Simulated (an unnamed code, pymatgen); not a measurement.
# BeCu4Bi: calculated diffraction lines

Space group P-6m2 (no. 187), a = 5.1022 Å, c = 3.8871 Å.

```csv
site,atom,x,y,z
1a,Bi,0,0,0
3k,Cu,0.4950,0.9899,1/2
1e,Cu,2/3,1/3,0
1c,Be,1/3,2/3,0
```

A made-up structure: cell and coordinates come from a PBE relaxation of a made-up starting structure.

Q: Which lines appear with neutrons of λ = 1.5402 Å between 10° and 65°, and how strong are they (lines of intensity 1 or more; isotropic B of 1.01 Å² (Bi), 1.39 Å² (Cu) and 1.92 Å² (Be))?

```csv
2θ (°),d (Å),I,hkl
20.074,4.4187,11.0,100
30.599,2.9185,14.8,101
35.140,2.5511,19.6,110
40.799,2.2093,31.3,200
42.333,2.1328,100.0,111
46.686,1.9435,30.2,002
47.274,1.9207,38.2,201
51.300,1.7790,2.9,102
54.918,1.6701,2.7,210
59.752,1.5460,13.1,112
60.248,1.5345,8.1,211
63.047,1.4729,6.0,300
63.705,1.4593,25.8,202
```

The strongest lines are 111 at 42.33°, 201 at 47.27° and 200 at 40.80°. These are simulated lines (pymatgen; kinematic powder neutron diffraction, constant wavelength, bound coherent scattering lengths of natural elements, Lorentz factor 1/(sin² θ cos θ), nuclear scattering alone).

Intensity goes as |F|² × multiplicity × Lorentz factor, with F = Σ b exp(−B s²) × Σ exp 2πi(hx + ky + lz) over the elements, s = sin θ/λ (b in fm):

| hkl | s (Å⁻¹) | Bi: b·T × phase sum | Cu: b·T × phase sum | Be: b·T × phase sum | abs F | m | L | I |
| --- | --- | --- | --- | --- | --- | --- | --- | --- |
| 111 | 0.234 | 8.07 × (1.00) | 7.15 × (1.99) | 7.01 × (1.00) | 29.3 | 12 | 8.2 | 100.0 |
| 211 | 0.326 | 7.66 × (1.00) | 6.66 × (0.50-0.61i) | 6.35 × (-0.50+0.87i) | 7.9 | 24 | 4.6 | 8.1 |
| 102 | 0.281 | 7.88 × (1.00) | 6.92 × (-1.50-0.74i) | 6.69 × (-0.50+0.87i) | 5.9 | 12 | 5.9 | 2.9 |

For 111, |F| is 67 % of what all atoms in phase would give; for 102 it is 14 %.

Wall times of the underlying runs (BeCu4Bi), all on 4 threads of Arm Neoverse V2, shared host:

| program | run | level | atoms | k-mesh | cutoff | wall time |
| --- | --- | --- | --- | --- | --- | --- |
| pymatgen | neutron powder pattern | – | – | – | – | 1.1 s |
| unnamed code | cell relaxation | PBE, spin-polarised | 6 | 6×6×7 | 420 eV | 37 s |

[Logs are printed without paths, hosts, clocks, repeated set-up lines and the standing remarks that a program may print on its own settings, such as how far it seeks lower states.]

[A formula made up here can match a known compound.]
